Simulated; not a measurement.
# Calculated records

Some values are withheld and marked by numbers in brackets.

```
! title: Si(111) with OH on 25 % of the top atoms and H on the rest: bands and core levels
! method: DFT, PBE, plane-wave PAW, default files, scalar-relativistic
! program: unnamed code
! settings of one run: cutoff 420 eV, 3×3×1 k-mesh, Fermi-Dirac occupations, smearing width 0.02 eV, photon energies (21.2, 40.8, 1486.7, 2984.3, 5950) eV, gaussian fwhm 0.3 eV, lorentzian fwhm at zero 0.1 eV, lorentzian slope 0.03 eV per eV, sample temperature 300 K, light linear, emission gaussian fwhm 0.3 eV, DOS method Gaussian, spectral half width 0.08 eV, supercell matrix ([2, 0, 0], [0, 2, 0], [0, 0, 1]), paw, dipole on
! cost: 3 runs, 9.1 min in all on 4 threads of Intel Xeon at 2.80GHz (Skylake/Cascade Lake), shared host (the runs of this entry)
! notes: The program’s warnings: xc potential rough in thin density. The affinity uses the Kohn–Sham gap, which is too small, so the true affinity is lower and the true ionisation potential usually higher.
! ionisation potential: [1]
! electron affinity (Kohn–Sham): [2]
! Si core shifts among the listed atoms, from the last listed one: -0.03 to +0.68 eV
CELL_PARAMETERS angstrom
7.67918 0.00000 0.00000
3.83959 6.65036 0.00000
0.00000 0.00000 24.63378
ATOMIC_POSITIONS crystal
H 0.05862 0.04858 0.71953
O 0.99139 0.98974 0.69980
H 0.49683 0.00027 0.69180
H 0.00060 0.49672 0.69183
H 0.50037 0.50020 0.69176
Si 0.99940 0.99856 0.63169
Si 0.49889 0.99967 0.63068
Si 0.99995 0.49860 0.63072
Si 0.50028 0.49978 0.63071
Si 0.83354 0.33173 0.59929
Si 0.33339 0.33316 0.59948
Si 0.83287 0.83253 0.59988
Si 0.33235 0.83296 0.59921
Si 0.83364 0.33293 0.50340
Si 0.33342 0.33324 0.50360
Si 0.83366 0.83352 0.50376
Si 0.33319 0.83343 0.50334
Si 0.16682 0.16669 0.47103
Si 0.66668 0.16661 0.47109
Si 0.16675 0.66651 0.47109
Si 0.66696 0.66668 0.47112
Si 0.16667 0.16667 0.37525
Si 0.66667 0.16667 0.37525
Si 0.16667 0.66667 0.37525
Si 0.66667 0.66667 0.37525
Si 0.00000 0.00000 0.34343
Si 0.50000 0.00000 0.34343
Si 0.00000 0.50000 0.34343
Si 0.50000 0.50000 0.34343
H 0.00000 0.00000 0.28416
H 0.50000 0.00000 0.28416
H 0.00000 0.50000 0.28416
H 0.50000 0.50000 0.28416
```

```
! title: Si(111) with Br: bands and core levels
! method: DFT, PBE, plane-wave PAW, default files, scalar-relativistic
! program: unnamed code
! settings of one run: cutoff 420 eV, 3×3×1 k-mesh, Fermi-Dirac occupations, smearing width 0.02 eV, photon energies (21.2, 40.8, 600, 1486.7, 8047.8) eV, gaussian fwhm 0.35 eV, lorentzian fwhm at zero 0.2 eV, sample temperature 300 K, light linear, analyser angle 54.7 deg from the beam (unpolarised) or the polarisation (linear), emission gaussian fwhm 0.2 eV, emission angle 30 deg from the normal, DOS method Gaussian, spectral half width 0.2 eV, supercell matrix ([2, 0, 0], [0, 2, 0], [0, 0, 1]), paw, dipole on
! cost: 4 runs, 7.6 min in all on 4 threads of Intel Xeon at 2.80GHz (Skylake/Cascade Lake), shared host (the runs of this entry)
! notes: The program’s warnings: xc potential rough in thin density. The affinity uses the Kohn–Sham gap, which is too small, so the true affinity is lower and the true ionisation potential usually higher.
! ionisation potential: [3]
! electron affinity (Kohn–Sham): 4.36 eV (slab's lowest empty level against the upper vacuum)
! Si core shifts among the listed atoms, from the last listed one: -0.03 to +0.64 eV
CELL_PARAMETERS angstrom
7.67918 0.00000 0.00000
3.83959 6.65036 0.00000
0.00000 0.00000 24.77378
ATOMIC_POSITIONS crystal
Br 0.00000 0.00000 0.71820
Br 0.50000 0.00000 0.71820
Br 0.00000 0.50000 0.71820
Br 0.50000 0.50000 0.71820
Si 0.00000 0.00000 0.62772
Si 0.50000 0.00000 0.62772
Si 0.00000 0.50000 0.62772
Si 0.50000 0.50000 0.62772
Si 0.83333 0.33333 0.59626
Si 0.33333 0.33333 0.59626
Si 0.83333 0.83333 0.59626
Si 0.33333 0.83333 0.59626
Si 0.83333 0.33333 0.50070
Si 0.33333 0.33333 0.50070
Si 0.83333 0.83333 0.50070
Si 0.33333 0.83333 0.50070
Si 0.16667 0.16667 0.46840
Si 0.66667 0.16667 0.46840
Si 0.16667 0.66667 0.46840
Si 0.66667 0.66667 0.46840
Si 0.16667 0.16667 0.37313
Si 0.66667 0.16667 0.37313
Si 0.16667 0.66667 0.37313
Si 0.66667 0.66667 0.37313
Si 0.00000 0.00000 0.34149
Si 0.50000 0.00000 0.34149
Si 0.00000 0.50000 0.34149
Si 0.50000 0.50000 0.34149
H 0.00000 0.00000 0.28256
H 0.50000 0.00000 0.28256
H 0.00000 0.50000 0.28256
H 0.50000 0.50000 0.28256
```

```
! title: Photoemission of Si(111) with Br on 25 % of the top atoms and H on the rest
! method: DFT, PBE, plane-wave PAW, default files, scalar-relativistic
! program: unnamed code
! settings of one run: cutoff 420 eV, 3×3×1 k-mesh, Fermi-Dirac occupations, smearing width 0.02 eV, photon energies (21.2, 150, 1486.7, 9251.7) eV, gaussian fwhm 0.3 eV, lorentzian fwhm at zero 0.1 eV, lorentzian slope 0.05 eV per eV, sample temperature 77 K, light linear, analyser angle 54.7 deg from the beam (unpolarised) or the polarisation (linear), emission gaussian fwhm 0.5 eV, emission angle 60 deg from the normal, DOS method Gaussian, spectral half width 0.2 eV, supercell matrix ([2, 0, 0], [0, 2, 0], [0, 0, 1]), paw, dipole on
! cost: 2 runs, 4.6 min in all on 4 threads of Intel Xeon at 2.80GHz (Skylake/Cascade Lake), shared host (the runs of this entry)
! notes: The program’s warnings: xc potential rough in thin density. The affinity uses the Kohn–Sham gap, which is too small, so the true affinity is lower and the true ionisation potential usually higher.
! ionisation potential: [4]
! electron affinity (Kohn–Sham): [5]
! Si core shifts among the listed atoms, from the last listed one: +0.00 to +0.66 eV
CELL_PARAMETERS angstrom
7.67918 0.00000 0.00000
3.83959 6.65036 0.00000
0.00000 0.00000 24.77378
ATOMIC_POSITIONS crystal
Br 0.00000 0.00000 0.71755
H 0.50046 0.99908 0.68842
H 0.99908 0.50046 0.68842
H 0.50046 0.50046 0.68842
Si 0.00000 0.00000 0.62582
Si 0.49971 0.00058 0.62782
Si 0.00058 0.49971 0.62782
Si 0.49971 0.49971 0.62782
Si 0.83235 0.33529 0.59608
Si 0.33333 0.33333 0.59631
Si 0.83235 0.83235 0.59608
Si 0.33529 0.83235 0.59608
Si 0.83339 0.33321 0.50062
Si 0.33333 0.33333 0.50093
Si 0.83339 0.83339 0.50062
Si 0.33321 0.83339 0.50062
Si 0.16678 0.16678 0.46845
Si 0.66645 0.16678 0.46845
Si 0.16678 0.66645 0.46845
Si 0.66667 0.66667 0.46836
Si 0.16667 0.16667 0.37313
Si 0.66667 0.16667 0.37313
Si 0.16667 0.66667 0.37313
Si 0.66667 0.66667 0.37313
Si 0.00000 0.00000 0.34149
Si 0.50000 0.00000 0.34149
Si 0.00000 0.50000 0.34149
Si 0.50000 0.50000 0.34149
H 0.00000 0.00000 0.28256
H 0.50000 0.00000 0.28256
H 0.00000 0.50000 0.28256
H 0.50000 0.50000 0.28256
```

```
! title: Photoemission of Si(111) with OH
! method: DFT, PBE, plane-wave PAW, default files, scalar-relativistic (and 1 further level or step)
! program: unnamed code
! settings of one run: cutoff 420 eV, 3×3×1 k-mesh, Fermi-Dirac occupations, smearing width 0.02 eV, photon energies (21.2, 60, 250, 1486.7, 5414.7) eV, gaussian fwhm 0.3 eV, lorentzian fwhm at zero 0.2 eV, lorentzian slope 0.03 eV per eV, sample temperature 20 K, light unpolarised, analyser angle 54.7 deg from the beam (unpolarised) or the polarisation (linear), emission gaussian fwhm 0.2 eV, DOS method Gaussian, spectral half width 0.1 eV, supercell matrix ([2, 0, 0], [0, 2, 0], [0, 0, 1]), paw, dipole on
! cost: 4 runs, 6.5 min in all on 4 threads of Intel Xeon at 2.80GHz (Skylake/Cascade Lake), shared host (the runs of this entry)
! notes: The program’s warnings: xc potential rough in thin density. The affinity uses the Kohn–Sham gap, which is too small, so the true affinity is lower and the true ionisation potential usually higher.
! ionisation potential: [6]
! electron affinity (Kohn–Sham): 3.37 eV (slab's lowest empty level against the upper vacuum)
! Si core shifts among the listed atoms, from the last listed one: -0.14 to +0.67 eV
CELL_PARAMETERS angstrom
7.67918 0.00000 0.00000
3.83959 6.65036 0.00000
0.00000 0.00000 24.63378
ATOMIC_POSITIONS crystal
H 0.05529 0.04875 0.71862
H 0.55529 0.04875 0.71862
H 0.05529 0.54875 0.71862
H 0.55529 0.54875 0.71862
O 0.98885 0.98694 0.69969
O 0.48885 0.98694 0.69969
O 0.98885 0.48694 0.69969
O 0.48885 0.48694 0.69969
Si 0.99837 0.99606 0.63136
Si 0.49837 0.99606 0.63136
Si 0.99837 0.49606 0.63136
Si 0.49837 0.49606 0.63136
Si 0.83211 0.32994 0.59945
Si 0.33211 0.32994 0.59945
Si 0.83211 0.82994 0.59945
Si 0.33211 0.82994 0.59945
Si 0.83393 0.33294 0.50343
Si 0.33393 0.33294 0.50343
Si 0.83393 0.83294 0.50343
Si 0.33393 0.83294 0.50343
Si 0.16723 0.16634 0.47106
Si 0.66723 0.16634 0.47106
Si 0.16723 0.66634 0.47106
Si 0.66723 0.66634 0.47106
Si 0.16667 0.16667 0.37525
Si 0.66667 0.16667 0.37525
Si 0.16667 0.66667 0.37525
Si 0.66667 0.66667 0.37525
Si 0.00000 0.00000 0.34343
Si 0.50000 0.00000 0.34343
Si 0.00000 0.50000 0.34343
Si 0.50000 0.50000 0.34343
H 0.00000 0.00000 0.28416
H 0.50000 0.00000 0.28416
H 0.00000 0.50000 0.28416
H 0.50000 0.50000 0.28416
```

**Question.** What are the withheld values?

[1] ionisation potential (Si24H8O): 4.63 eV. The valence top of Si(111) with OH on 25 % of the top atoms and H on the rest lies 4.63 eV below the vacuum and the lowest empty level 3.54 eV.
[2] electron affinity (Kohn–Sham) (Si24H8O): 3.54 eV. The valence top of Si(111) with OH on 25 % of the top atoms and H on the rest lies 4.63 eV below the vacuum and the lowest empty level 3.54 eV.
[3] ionisation potential (Si6HBr): 5.34 eV (upper face; lower face 4.54 eV). The valence top of Si(111) with Br lies 5.34 eV (upper face; lower face 4.54 eV) below the vacuum and the lowest empty level 4.36 eV below the vacuum of the upper face.
[4] ionisation potential (Si24H7Br): 5.16 eV (upper face; lower face 4.68 eV). The valence top of Si(111) with Br on 25 % of the top atoms and H on the rest lies 5.16 eV (upper face; lower face 4.68 eV) below the vacuum and the lowest empty level 4.05 eV below the vacuum of the upper face.
[5] electron affinity (Kohn–Sham) (Si24H7Br): 4.05 eV (slab's lowest empty level against the upper vacuum). The valence top of Si(111) with Br on 25 % of the top atoms and H on the rest lies 5.16 eV (upper face; lower face 4.68 eV) below the vacuum and the lowest empty level 4.05 eV below the vacuum of the upper face.
[6] ionisation potential (Si6H2O): 4.30 eV (upper face; lower face 4.48 eV). The valence top of Si(111) with OH lies 4.30 eV (upper face; lower face 4.48 eV) below the vacuum and the lowest empty level 3.37 eV below the vacuum of the upper face.

[Logs are printed without paths, hosts, clocks, repeated set-up lines and the standing remarks that a program may print on its own settings, such as how far it seeks lower states.]

[Hosts, paths, dates, database ids (printed as entryN), source tags and the programs' standing remarks are cut or masked in the printed files.]

[Maps of the electrostatic potential energy from the program leave out the sawtooth potential of an applied field or a dipole correction, so their vacuum need not be flat; work functions include it.]
